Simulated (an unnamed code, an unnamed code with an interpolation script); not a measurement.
# From a coarse GW mesh to bands everywhere: Sb2Os (Pnnm)

G0W0 gives levels on a mesh alone; what do the bands of Sb2Os (Pnnm) look like between the points?

Method: LDA, Wannier functions and G0W0, plane waves, PAW, in the unnamed code.

### 1. The structure

Symmetry: Pnnm, No. 58, orthorhombic system. Conventional cell: a = 5.938 Å, b = 6.696 Å, c = 3.204 Å, α = 90.00°, β = 90.00°, γ = 90.00°. Sb has 3 Os at 2.63 to 2.66 Å and 1 Sb at 2.86 Å nearest. Nearest to Os lie 6 Sb at 2.63 to 2.66 Å. Farther neighbours are not listed.

Coordinates:

```cif
data_structure
_symmetry_space_group_name_H-M 'P 1'
_symmetry_Int_Tables_number 1
_cell_length_a 5.9381
_cell_length_b 6.6961
_cell_length_c 3.2044
_cell_angle_alpha 90.000
_cell_angle_beta 90.000
_cell_angle_gamma 90.000
_cell_volume 127.41
loop_
_atom_site_label
_atom_site_type_symbol
_atom_site_fract_x
_atom_site_fract_y
_atom_site_fract_z
_atom_site_occupancy
Sb1 Sb 0.18045 0.35889 0.00000 1
Sb2 Sb 0.81955 0.64111 0.00000 1
Sb3 Sb 0.68045 0.14111 0.50000 1
Sb4 Sb 0.31955 0.85889 0.50000 1
Os5 Os 0.00000 0.00000 0.00000 1
Os6 Os 0.50000 0.50000 0.50000 1
```

The cell and positions come from the Crystallography Open Database and are kept as given unless a step says otherwise. Spin-orbit coupling is left out unless a step names it.

### 2. LDA bands

Levels along a band path, at the cheap level, show where the edges lie and whether the meshes to come will hold them.

This step: DFT, LDA, plane waves, PAW; PAW set soft_1.

input.yaml

```yaml
crystal:
  lattice:
    - [5.9381, 0.0, 0.0]
    - [0.0, 6.6961, 0.0]
    - [0.0, 0.0, 3.2044]
  atoms:
    - { symbol: Sb, position: [0.18045, 0.35889, 0.0] }
    - { symbol: Sb, position: [0.81955, 0.64111, 0.0] }
    - { symbol: Sb, position: [0.68045, 0.14111, 0.5] }
    - { symbol: Sb, position: [0.31955, 0.85889, 0.5] }
    - { symbol: Os, position: [0.0, 0.0, 0.0] }
    - { symbol: Os, position: [0.5, 0.5, 0.5] }
kpoints:
  mp_grid: { grid: [4, 4, 6] }
  band_path:
    path:
      - [[0.0, 0.0, 0.0], [0.5, 0.0, 0.0], [0.5, 0.5, 0.0], [0.0, 0.5, 0.0], [0.0, 0.0, 0.0], [0.0, 0.0, 0.5], [0.5, 0.0, 0.5], [0.5, 0.5, 0.5], [0.0, 0.5, 0.5], [0.0, 0.0, 0.5]]
      - [[0.5, 0.0, 0.0], [0.5, 0.0, 0.5]]
      - [[0.0, 0.5, 0.0], [0.0, 0.5, 0.5]]
      - [[0.5, 0.5, 0.0], [0.5, 0.5, 0.5]]
    npoints: 10
hamiltonian:
  xc: lda
  pseudopotentials: { kind: paw, paw: { folder: soft_1 }, xc_functional: pbe }
scf:
  occupations: { method: fermi_dirac, width: 0.02 }
  n_extra_bands: 67
output:
  eigenvalues: true
  fatbands: true
  write_density: true
  write_potential: true
  elf: true
  volumetric_format: npy
```

Started as:

```
$ dft run input.yaml --threads 8 --pin off --max-ram 18432MiB --backend cpu --events-out ev --progress --plain --runs-dir out
```

Numbers of over 12 decimals in the logs are rounded to 6 here.

What it wrote:

```text
scf.n_extra_bands = 67 over 46 filled bands (N_el = 92.0): the run solves 113 bands
Engine: dft, x86_64-unknown-linux-gnu
Pseudopotentials: kind: paw
Pseudopotential: Sb, paw, valence charge 15, recommended cutoff 420 eV (normal), soft_1/Sb.paw
Pseudopotential: Os, paw, valence charge 16, recommended cutoff 420 eV (normal), soft_1/Os.paw
Functional definition: SPW92
  exchange = slater_x
  correlation = pw_c
Crystal: 6 atoms, lattice volume = 127.414 Å³
Basis set: ecut = 420 eV, 2507 PW (Γ)
Bands: 113, of which v1, the nominal top of the filled ones, is band 46 counted from 1 (45 counted from 0)
Symmetry: 8 space group operations
Space group: Pnnm (ITA 58), of the structure as read, at distance tolerance 5.0e-5 Å
k-points: 36 of 96
Non-local potential: Sb, projectors of the file, l = 0: 2, l = 1: 2, l = 2: 2, l = 3: 1
Non-local potential: Os, projectors of the file, l = 0: 3, l = 1: 2, l = 2: 2, l = 3: 1
PAW form: soft (Blöchl's): semilocal exchange-correlation on the pseudo side does not see the compensation charge
PAW frozen core: Sb, regenerated for the run's functional, and the local potential with it (the file was generated under x = pbe(κ = 0.804, μ = 0.219515), c = pbe(β = 0.066725))
PAW frozen core: Os, regenerated for the run's functional, and the local potential with it (the file was generated under x = pbe(κ = 0.804, μ = 0.219515), c = pbe(β = 0.066725))
PAW one-centre angular grid: Sb, 590 points (default); XC on 64 Gauss nodes
PAW one-centre angular grid: Os, 590 points (default); XC on 64 Gauss nodes
Initial density: superposition of atomic densities (chi_scale 0.1, normalization cell, long waves kept (reshape's long-wave potential 0.00 eV rms))
Initial wavefunctions: pseudopotential atomic-orbital guess
Functional: x = slater, c = lda
SCF iter   1: F=—  HF=-47583.657488 eV  |F-HF|=—  |Δ(HF+E_count)|=         —  Δρ=4.16e-2  dr2=3.46e0  ethr=3.10e-3  ⟨swp⟩=6.0  Hψ=19243  notcnv=0  defer=1408
preconditioner: auto → Resta (q_TF=auto, 2.584 Å⁻¹)  ε∞=1.7  [insulator: Δε(μ)=0.186 eV  Ē_g=33.867 eV  σ=0.020 eV  W_gap=0.98  n_scr=38 (ndim 8)  ℏωp=28.7 eV  f_vac=0.000  D(μ)=0.04/eV (n_scr^D=0)  ε∞_Penn≈1.7]
SCF iter   2: F=—  HF=-47582.915278 eV  |F-HF|=—  |Δ(HF+E_count)|=   7.42e-1  Δρ=2.07e-2  dr2=8.29e-1  ethr=3.10e-3  ⟨swp⟩=2.0  Hψ=4872  notcnv=0  defer=2011
SCF iter   3: F=—  HF=-47582.720014 eV  |F-HF|=—  |Δ(HF+E_count)|=   1.95e-1  Δρ=1.54e-3  dr2=1.88e-3  ethr=9.01e-4  ⟨swp⟩=2.0  Hψ=2713  notcnv=0  defer=2163
SCF iter   4: F=—  HF=-47582.720384 eV  |F-HF|=—  |Δ(HF+E_count)|=   3.70e-4  Δρ=4.47e-4  dr2=1.36e-4  ethr=2.04e-6  ⟨swp⟩=3.2  Hψ=5465  notcnv=0  defer=2161
SCF iter   5: F=—  HF=-47582.720398 eV  |F-HF|=—  |Δ(HF+E_count)|=   1.40e-5  Δρ=6.23e-5  dr2=5.03e-6  ethr=1.47e-7  ⟨swp⟩=2.4  Hψ=2942  notcnv=0  defer=2161
SCF iter   6: F=—  HF=-47582.720395 eV  |F-HF|=—  |Δ(HF+E_count)|=   2.97e-6  Δρ=1.06e-5  dr2=1.51e-7  ethr=5.47e-9  ⟨swp⟩=2.7  Hψ=3619  notcnv=0  defer=2161
SCF iter   7: F=-47582.720395 eV  HF=-47582.720395 eV  |F-HF|=2.47e-9  |Δ(HF+E_count)|=   3.27e-9  Δρ=2.03e-6  dr2=5.27e-9  ethr=1.09e-10  ⟨swp⟩=12.9  Hψ=27594  notcnv=0
SCF 1 converged in 7 iterations: F = -47582.720395 eV  dr2 = 5.27e-9
[...]
NSCF: frozen V_eff on 124 k-points
SCF converged after 7 iterations
Free energy (F): -47582.720395 eV
Harris-Foulkes:  -47582.720395 eV  (|F-HF|=2.47e-9)
Internal energy: -47582.720394 eV  (E = F + TS)
E sigma→0 (E₀):  -47582.720395 eV
Entropy (-TS):   -0.000000 eV (-0.000 meV/atom)
Fermi energy:    15.152922 eV
--- Per-component energies (eV) ---
  E_band       = -799.868910
  E_kinetic    = 1653.188464
  E_local      = -8255.991342  (includes V_loc(G=0)·N_el)
  E_nonlocal   = 1991.325738
  E_hartree    = 3319.234451
  E_xc         = -861.415858
  E_vxc        = -860.540408  (∫ρ·V_xc dr)
  E_paw        = -35155.556957  (= ΣΔE_a)
  E_vpaw       = -1966.321354  (= ΣTr[D̂ρ^β])
  E_aug_tail   = 0.001446  (compensation charges beyond the density's cutoff)
  E_ewald      = -10276.467225
  E_core_change = 2.960889  (= ΣΔE_core)
  E_smearing   = -0.000000  (= −TS)
  E_closure    = -0.000000  (closes the sum)
  Σ components = -47582.720395   (vs F -47582.720395, Δ=0.00e0)
--- Band table (eV; the first three rows and the last of 36) ---
  k-point 0: bands = [... 42 lower, 13.7868, 14.4825, 14.4949, 14.5220, 17.0811, 17.3754, 18.3422, 18.8384, ... 63 higher]
  k-point 1: bands = [... 42 lower, 13.7001, 13.9545, 14.1543, 14.3048, 15.5184, 17.0648, 17.3953, 18.2073, ... 63 higher]
  k-point 2: bands = [... 42 lower, 13.5526, 13.7366, 13.8614, 14.2819, 15.3757, 15.8162, 17.1498, 17.3778, ... 63 higher]
  k-point 35: bands = [... 42 lower, 13.3735, 13.3735, 14.9309, 14.9309, 16.0191, 16.0191, 17.3182, 17.3182, ... 63 higher]
```

It took 5.4 s on 8 threads of AMD EPYC 9B45 (Zen 5), shared host; peak memory 1.5 GiB; 41 s of CPU time.

In the SCF lines HF is the Harris–Foulkes energy and dr2 the Hartree energy of the density residual, in eV; the loop may stop once dr2 is under the threshold and the program's other checks hold. Hψ counts applications of the Hamiltonian.

Numbers from this step:

```
filled bands         : 46
gap                  : 0.3240 eV
valence top at       : R
conduction bottom at : k = (0.000, 0.000, 0.250)
least direct gap     : 0.9184 eV
```

The gap is indirect, with the least direct gap 0.59 eV higher.

Electronic bands along the path, in eV, zero at the top of the highest nominally filled band:

| point | band 43 | band 44 | band 45 | band 46 | band 47 | band 48 | band 49 | band 50 |
| --- | --- | --- | --- | --- | --- | --- | --- | --- |
| Γ | -1.14 | -0.45 | -0.44 | -0.41 | 2.15 | 2.44 | 3.41 | 3.91 |
| halfway | -0.70 | -0.63 | -0.52 | -0.46 | 2.49 | 2.74 | 2.92 | 3.80 |
| X | -0.79 | -0.79 | -0.54 | -0.54 | 2.99 | 2.99 | 4.18 | 4.18 |
| halfway | -1.16 | -1.16 | -0.48 | -0.48 | 2.38 | 2.38 | 4.22 | 4.22 |
| S | -0.95 | -0.95 | -0.42 | -0.42 | 1.65 | 1.65 | 4.26 | 4.26 |
| halfway | -0.97 | -0.97 | -0.50 | -0.50 | 2.08 | 2.08 | 3.75 | 3.75 |
| Y | -0.59 | -0.59 | -0.41 | -0.41 | 2.52 | 2.52 | 3.05 | 3.05 |
| halfway | -0.79 | -0.51 | -0.51 | -0.46 | 2.32 | 2.46 | 2.55 | 3.75 |
| Γ | -1.14 | -0.45 | -0.44 | -0.41 | 2.15 | 2.44 | 3.41 | 3.91 |
| halfway | -1.35 | -1.04 | -1.03 | -0.75 | 0.32 | 1.16 | 2.37 | 2.70 |
| Z | -1.36 | -1.36 | -0.60 | -0.60 | 1.05 | 1.05 | 2.02 | 2.02 |
| halfway | -1.71 | -1.71 | -0.59 | -0.59 | 1.22 | 1.22 | 2.31 | 2.31 |
| U | -1.65 | -1.65 | -0.83 | -0.83 | 1.39 | 1.39 | 2.50 | 2.50 |
| halfway | -1.51 | -1.51 | -0.35 | -0.35 | 1.30 | 1.30 | 2.46 | 2.46 |
| R | -1.56 | -1.56 | 0.00 | 0.00 | 1.09 | 1.09 | 2.39 | 2.39 |
| halfway | -1.53 | -1.53 | -0.49 | -0.49 | 1.08 | 1.08 | 2.26 | 2.26 |
| T | -1.69 | -1.69 | -0.40 | -0.40 | 1.05 | 1.05 | 1.41 | 1.41 |
| halfway | -1.50 | -1.50 | -0.87 | -0.87 | 1.08 | 1.08 | 1.83 | 1.83 |
| Z | -1.36 | -1.36 | -0.60 | -0.60 | 1.05 | 1.05 | 2.02 | 2.02 |
| jump to X | -0.79 | -0.79 | -0.54 | -0.54 | 2.99 | 2.99 | 4.18 | 4.18 |
| halfway | -1.51 | -1.51 | -0.58 | -0.58 | 1.74 | 1.74 | 2.35 | 2.35 |
| U | -1.65 | -1.65 | -0.83 | -0.83 | 1.39 | 1.39 | 2.50 | 2.50 |
| jump to Y | -0.59 | -0.59 | -0.41 | -0.41 | 2.52 | 2.52 | 3.05 | 3.05 |
| halfway | -1.61 | -1.61 | -0.18 | -0.18 | 1.05 | 1.05 | 2.79 | 2.79 |
| T | -1.69 | -1.69 | -0.40 | -0.40 | 1.05 | 1.05 | 1.41 | 1.41 |
| jump to S | -0.95 | -0.95 | -0.42 | -0.42 | 1.65 | 1.65 | 4.26 | 4.26 |

Valence density in the ab plane at fractional z = 0.000, with atoms of Sb and Os within 0.2 Å of it. It is the smooth field of the valence electrons, not physical close to the nuclei.

Ten steps, logarithmic in the rise over the least value, from '_' (0 e/Å³) to '@' (13 e/Å³), each cell a mean:
```
%%##++::....__________....--**%%
##++--::......__________..::==**
==--::........________..::::----
::..........________..::--------
::..________________::==**##++--
::..______________..::++%%@@%%++
::..__________......--**@@@@%%++
::................::::==##%%##==
::::::::::::........::::====----
--==****++--::............::::::
--**@@@@##==::......________....
--##@@@@%%==::..______________..
--++%%%%**--..________________..
::--==++--::..______________....
------::::..________........::::
++==--::..__________....::::--++
%%##==::..__________....::--++##
@@%%++::..____________..::==##%%
```
Columns run along a (5.9 Å), rows up along b (6.7 Å). Atoms in or near the plane, at fractional coordinates: Sb at (0.18, 0.36), Sb at (0.82, 0.64), Os at (0.00, 0.00).

Electrostatic potential energy in the ab plane at fractional z = 0.000, with atoms of Sb and Os within 0.2 Å of it. With pseudopotentials it is smooth inside the atoms' cores, unlike the true potential.

Values in eV, 18 rows by 16 columns, each cell a mean:
```
-42 -40 -12  11  16  17  17  17  18  18  18  18  16   5 -28 -42
-33 -19   4  14  16  15  16  17  18  18  18  18  17  12  -6 -29
  2   8  14  16  16  15  15  17  18  18  18  16  15  13   9   4
 14  16  17  17  16  16  16  17  18  17  15  10   2  -1   3  10
 13  17  18  18  17  17  18  18  18  16  10  -6 -19 -22 -17  -1
 10  16  18  18  18  18  18  19  18  15   4 -18 -25 -26 -24 -14
  9  16  17  18  18  18  19  18  18  15   3 -20 -25 -26 -25 -16
 11  15  15  15  16  17  18  18  17  15   8 -12 -23 -25 -22  -8
 12   9   3   2   8  14  16  17  16  16  14   5  -8 -12  -6   7
  8  -9 -21 -22 -14   4  14  16  17  17  17  15  12  11  12  13
  0 -21 -25 -25 -23  -8  12  17  18  18  18  18  17  17  16  14
 -3 -23 -26 -26 -24 -11  11  17  18  19  19  18  18  18  17  14
  4 -17 -24 -24 -21  -3  13  17  18  18  18  18  18  18  18  15
 12   0 -11 -12  -4   9  15  18  18  17  17  17  17  18  18  16
 10   9   9   9  13  16  17  18  17  16  15  15  16  16  15  12
-16  -5   9  15  17  18  18  18  17  16  15  15  15  13   5 -11
-42 -34  -4  14  18  18  18  18  17  17  16  16  15   7 -19 -40
-42 -42 -16  11  17  18  18  18  18  18  17  17  15   2 -34 -42
```
Columns run along a (5.9 Å; values clipped at the 3rd and 97th percentile), rows up along b (6.7 Å). Atoms in or near the plane, at fractional coordinates: Sb at (0.18, 0.36), Sb at (0.82, 0.64), Os at (0.00, 0.00).

### 3. Wannier functions (Os:5d Sb:5p) on 8×8×12

Localised functions give a small Hamiltonian that interpolates between mesh points at no cost.

This step: maximally localised Wannier functions, LDA, plane waves, PAW; PAW set soft_1.

input.yaml, the sections that differ from step 2:

```yaml
kpoints:
  mp_grid: { grid: [4, 4, 6] }
scf:
  occupations: { method: fixed }
  n_extra_bands: 67
output:
  wannier:
    kmesh: [8, 8, 12]
    projections: [{ species: Os, l: d, shell: 5 }, { species: Sb, l: p, shell: 5 }]
    minimise: true
    write_hr: true
    seedname: w
    conv_tol: 1.0e-06
    max_iter: 20000
    stability_check: false
    disentanglement:
      window: [8.27, 23.01]
      frozen_window: [8.27, 18.25]
      conv_tol: 1.0e-08
# crystal, hamiltonian: as in step 2
```

What it wrote:

```text
[...]
Crystal: 6 atoms, lattice volume = 127.414 Å³
Basis set: ecut = 420 eV, 2507 PW (Γ)
Bands: 113, of which v1, the nominal top of the filled ones, is band 46 counted from 1 (45 counted from 0)
Symmetry: 8 space group operations
[...]
k-points: 36 of 96
[...]
SCF iter   1: F=—  HF=-47583.657533 eV  |F-HF|=—  |Δ(HF+E_count)|=         —  Δρ=4.16e-2  dr2=3.46e0  ethr=3.10e-3  ⟨swp⟩=4.6  Hψ=13519  notcnv=0  defer=2331
[...]
SCF iter   8: F=-47582.720395 eV  HF=-47582.720395 eV  |F-HF|=1.51e-8  |Δ(HF+E_count)|=   2.32e-7  Δρ=3.64e-6  dr2=2.16e-8  ethr=1.09e-10  ⟨swp⟩=15.7  Hψ=32145  notcnv=0
SCF 1 converged in 8 iterations: F = -47582.720395 eV  dr2 = 2.16e-8
[...]
NSCF: frozen V_eff on 179 k-points
the Wannier pass solved 179 of the 768 points of its mesh, and has the states at the others by symmetry: states obtained by the crystal's operations at points that were solved too leave a residual of 1.04e-12 eV (read by the count's bands and the next), within 1.11e-5 eV
SCF converged after 8 iterations
Free energy (F): -47582.720395 eV
[...]
Internal energy: -47582.720395 eV  (E = F + TS)
E sigma→0 (E₀):  -47582.720395 eV
Fermi energy:    14.930881 eV
[...]
--- Band table (eV; the first three rows and the last of 36) ---
  k-point 0: bands = [... 42 lower, 13.7867, 14.4825, 14.4948, 14.5220, 17.0811, 17.3754, 18.3423, 18.8384, ... 63 higher]
  k-point 1: bands = [... 42 lower, 13.7001, 13.9544, 14.1543, 14.3048, 15.5184, 17.0648, 17.3953, 18.2073, ... 63 higher]
  k-point 2: bands = [... 42 lower, 13.5526, 13.7366, 13.8614, 14.2819, 15.3757, 15.8162, 17.1498, 17.3778, ... 63 higher]
  k-point 35: bands = [... 42 lower, 13.3735, 13.3735, 14.9309, 14.9309, 16.0191, 16.0191, 17.3182, 17.3182, ... 63 higher]
Wannier search: line search 1 of at most 20000: gauge-dependent spread (as the search counts it) 7.9922596 Å², largest recent change 5.8e-1 Å² against conv_tol 1.0e-6 Å², 0 stops escaped
[...]
```

Run time: 41 s. Hardware: 8 threads; peak memory 4.5 GiB; 3.5 min of CPU time.

Numbers from this step:

| Item | Value |
| --- | --- |
| gauge-invariant spread | 67.72 Å² |
| diagonal spread | 0.1261 Å² |
| off-diagonal spread | 6.352 Å² |
| total spread | 74.20 Å² |
| least projectability | 0.3307 |
| localisation steps | 1700 |
| disentanglement steps | 151 |
| r.m.s. interpolation error | 0.001978 eV |
| r.m.s. error near the gap | 0.002579 eV |

Near the gap the model misses directly solved bands by 2.6 meV r.m.s. and by 58 meV at most in the window tested. This tests the starting bands, not the corrections carried with them.

Wannier functions, by row:

| function | x (Å) | y (Å) | z (Å) | spread (Å²) | nearest atom | distance (Å) |
| --- | --- | --- | --- | --- | --- | --- |
| 1 | 0 | 0 | 0 | 1.704 | Os5 | 0 |
| 2 | 0 | 0 | 0 | 2.887 | Os5 | 0 |
| 3 | 0 | 0 | 0 | 1.802 | Os5 | 0 |
| 4 | 0 | 0 | 0 | 2.205 | Os5 | 0 |
| 5 | 0 | 0 | 0 | 2.456 | Os5 | 0 |
| 6 | 2.969 | 3.348 | 1.602 | 1.704 | Os6 | 0 |
| 7 | 2.969 | 3.348 | 1.602 | 2.887 | Os6 | 0 |
| 8 | 2.969 | 3.348 | 1.602 | 1.802 | Os6 | 0 |
| 9 | 2.969 | 3.348 | 1.602 | 2.205 | Os6 | 0 |
| 10 | 2.969 | 3.348 | 1.602 | 2.456 | Os6 | 0 |
| 11 | 1.06 | 2.439 | 0 | 3.852 | Sb1 | 0.037 |
| 12 | 1.137 | 2.451 | 0 | 4.481 | Sb1 | 0.082 |
| 13 | 1.04 | 2.177 | 0 | 4.689 | Sb1 | 0.229 |
| 14 | 4.878 | 4.257 | 0 | 3.852 | Sb2 | 0.037 |
| 15 | 4.801 | 4.245 | 0 | 4.481 | Sb2 | 0.082 |
| 16 | 4.899 | 4.519 | 0 | 4.689 | Sb2 | 0.229 |
| 17 | 4.029 | 0.909 | 1.602 | 3.852 | Sb3 | 0.037 |
| 18 | 4.107 | 0.897 | 1.602 | 4.481 | Sb3 | 0.082 |
| 19 | 4.009 | 1.171 | 1.602 | 4.689 | Sb3 | 0.229 |
| 20 | 1.909 | 5.787 | 1.602 | 3.852 | Sb4 | 0.037 |
| 21 | 1.832 | 5.799 | 1.602 | 4.481 | Sb4 | 0.082 |
| 22 | 1.929 | 5.525 | 1.602 | 4.689 | Sb4 | 0.229 |

Frozen up to 3.32 eV; above it the model need not follow the bands. Electronic bands along the path, in eV, zero at the valence-band top:

| point | band 43 | band 44 | band 45 | band 46 | band 47 | band 48 | band 49 | band 50 |
| --- | --- | --- | --- | --- | --- | --- | --- | --- |
| Γ | -1.14 | -0.45 | -0.44 | -0.41 | 2.15 | 2.44 | 3.42 | 3.91 |
| halfway | -0.70 | -0.63 | -0.52 | -0.46 | 2.49 | 2.74 | 2.92 | 3.81 |
| X | -0.79 | -0.79 | -0.54 | -0.54 | 2.99 | 2.99 | 4.18 | 4.18 |
| halfway | -1.16 | -1.16 | -0.48 | -0.48 | 2.38 | 2.38 | 4.22 | 4.22 |
| S | -0.95 | -0.95 | -0.42 | -0.42 | 1.65 | 1.65 | 4.26 | 4.26 |
| halfway | -0.97 | -0.97 | -0.50 | -0.50 | 2.08 | 2.08 | 3.75 | 3.75 |
| Y | -0.59 | -0.59 | -0.41 | -0.41 | 2.52 | 2.52 | 3.05 | 3.05 |
| halfway | -0.79 | -0.51 | -0.51 | -0.46 | 2.32 | 2.46 | 2.55 | 3.75 |
| Γ | -1.14 | -0.45 | -0.44 | -0.41 | 2.15 | 2.44 | 3.42 | 3.91 |
| halfway | -1.35 | -1.04 | -1.03 | -0.75 | 0.32 | 1.16 | 2.37 | 2.70 |
| Z | -1.36 | -1.36 | -0.60 | -0.60 | 1.05 | 1.05 | 2.02 | 2.02 |
| halfway | -1.71 | -1.71 | -0.59 | -0.59 | 1.22 | 1.22 | 2.31 | 2.31 |
| U | -1.65 | -1.65 | -0.83 | -0.83 | 1.39 | 1.39 | 2.50 | 2.50 |
| halfway | -1.51 | -1.51 | -0.35 | -0.35 | 1.30 | 1.30 | 2.46 | 2.46 |
| R | -1.56 | -1.56 | 0.00 | 0.00 | 1.09 | 1.09 | 2.39 | 2.39 |
| halfway | -1.53 | -1.53 | -0.49 | -0.49 | 1.08 | 1.08 | 2.26 | 2.26 |
| T | -1.69 | -1.69 | -0.40 | -0.40 | 1.05 | 1.05 | 1.41 | 1.41 |
| halfway | -1.50 | -1.50 | -0.87 | -0.87 | 1.08 | 1.08 | 1.83 | 1.83 |
| Z | -1.36 | -1.36 | -0.60 | -0.60 | 1.05 | 1.05 | 2.02 | 2.02 |
| jump to X | -0.79 | -0.79 | -0.54 | -0.54 | 2.99 | 2.99 | 4.18 | 4.18 |
| halfway | -1.51 | -1.51 | -0.58 | -0.58 | 1.74 | 1.74 | 2.35 | 2.35 |
| U | -1.65 | -1.65 | -0.83 | -0.83 | 1.39 | 1.39 | 2.50 | 2.50 |
| jump to Y | -0.59 | -0.59 | -0.41 | -0.41 | 2.52 | 2.52 | 3.05 | 3.05 |
| halfway | -1.61 | -1.61 | -0.18 | -0.18 | 1.05 | 1.05 | 2.79 | 2.79 |
| T | -1.69 | -1.69 | -0.40 | -0.40 | 1.05 | 1.05 | 1.41 | 1.41 |
| jump to S | -0.95 | -0.95 | -0.42 | -0.42 | 1.65 | 1.65 | 4.26 | 4.26 |

The same for Kohn-Sham, solved directly:

| point | band 43 | band 44 | band 45 | band 46 | band 47 | band 48 | band 49 | band 50 |
| --- | --- | --- | --- | --- | --- | --- | --- | --- |
| Γ | -1.14 | -0.45 | -0.44 | -0.41 | 2.15 | 2.44 | 3.41 | 3.91 |
| X | -0.79 | -0.79 | -0.54 | -0.54 | 2.99 | 2.99 | 4.18 | 4.18 |
| S | -0.95 | -0.95 | -0.42 | -0.42 | 1.65 | 1.65 | 4.26 | 4.26 |
| Y | -0.59 | -0.59 | -0.41 | -0.41 | 2.52 | 2.52 | 3.05 | 3.05 |
| Γ | -1.14 | -0.45 | -0.44 | -0.41 | 2.15 | 2.44 | 3.41 | 3.91 |
| Z | -1.36 | -1.36 | -0.60 | -0.60 | 1.05 | 1.05 | 2.02 | 2.02 |
| U | -1.65 | -1.65 | -0.83 | -0.83 | 1.39 | 1.39 | 2.50 | 2.50 |
| R | -1.56 | -1.56 | 0.00 | 0.00 | 1.09 | 1.09 | 2.39 | 2.39 |
| T | -1.69 | -1.69 | -0.40 | -0.40 | 1.05 | 1.05 | 1.41 | 1.41 |
| Z | -1.36 | -1.36 | -0.60 | -0.60 | 1.05 | 1.05 | 2.02 | 2.02 |
| X | -0.79 | -0.79 | -0.54 | -0.54 | 2.99 | 2.99 | 4.18 | 4.18 |
| U | -1.65 | -1.65 | -0.83 | -0.83 | 1.39 | 1.39 | 2.50 | 2.50 |
| Y | -0.59 | -0.59 | -0.41 | -0.41 | 2.52 | 2.52 | 3.05 | 3.05 |
| T | -1.69 | -1.69 | -0.40 | -0.40 | 1.05 | 1.05 | 1.41 | 1.41 |

(Continued in part 2 of 2.)

[Paths, hosts, dates, memory and timing lines, banners, echoed tables and standing remarks are left out of the program output.]

[Logs are printed without paths, hosts, clocks, repeated set-up lines and the standing remarks that a program may print on its own settings, such as how far it seeks lower states.]

[Runs of the session that timed out or met a known fault of the program may be left out.]

[Hosts, paths, dates, database ids (printed as entryN), source tags and the programs' standing remarks are cut or masked in the printed files.]
